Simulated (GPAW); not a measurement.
Records of electronic-structure calculations.

```xyz
7
Lattice="3.682 0.000 0.000 -1.841 3.189 0.000 0.000 0.000 28.227" Properties=species:S:1:pos:R:3 subject="STM contrast on MoGe2As4 monolayer" method="GPAW, PAW setups; slab in vacuum (and 1 further level or step)" program="GPAW 26.7.0" settings_of_one_run="mode pw, cutoff 400 eV, PBE, k mesh (9, 9), fermi-dirac smearing, smearing width 0.05 eV, nbands 200, dipole on, probe 6.8 Å, height 3.5 Å, vac 9 Å, STM (-0.5, 0.5) V" cost="3 runs, 45 min in all on 1 thread of Arm Neoverse V1, shared host (the runs of this entry)" notes="The images are of Tersoff-Hamann type: an s-wave tip, no tip-sample forces, heights closer than in a microscope. The layer’s cell and atoms come from the relaxation; spin-orbit coupling and temperature are left out." work_function_upper_and_lower_face_fermi_level_placed_in_the_gap_by_the_smearing="4.721 and 4.710 eV" ionisation_energy_from_the_upper_face_highest_filled_level_on_the_mesh="4.99 eV" electron_affinity_from_the_upper_face_lowest_empty_kohn_sham_level_on_the_mesh="4.48 eV" dipole_along_the_normal="9.3e-4 e Å, near the numerical noise" corrugation_at_minus_0p5_v="0.177 Å" corrugation_at_0p5_v="0.377 Å"
As    0.000    0.000    9.000
Ge    0.000    2.126   10.188
As    0.000    2.126   12.649
Mo    0.000    0.000   14.113
As    0.000    2.126   15.578
Ge    0.000    2.126   18.039
As    0.000    0.000   19.227
```

[Logs are printed without paths, hosts, clocks, repeated set-up lines and the standing remarks that a program may print on its own settings, such as how far it seeks lower states.]

[Hosts, paths, dates, database ids (printed as entryN), source tags and the programs' standing remarks are cut or masked in the printed files.]
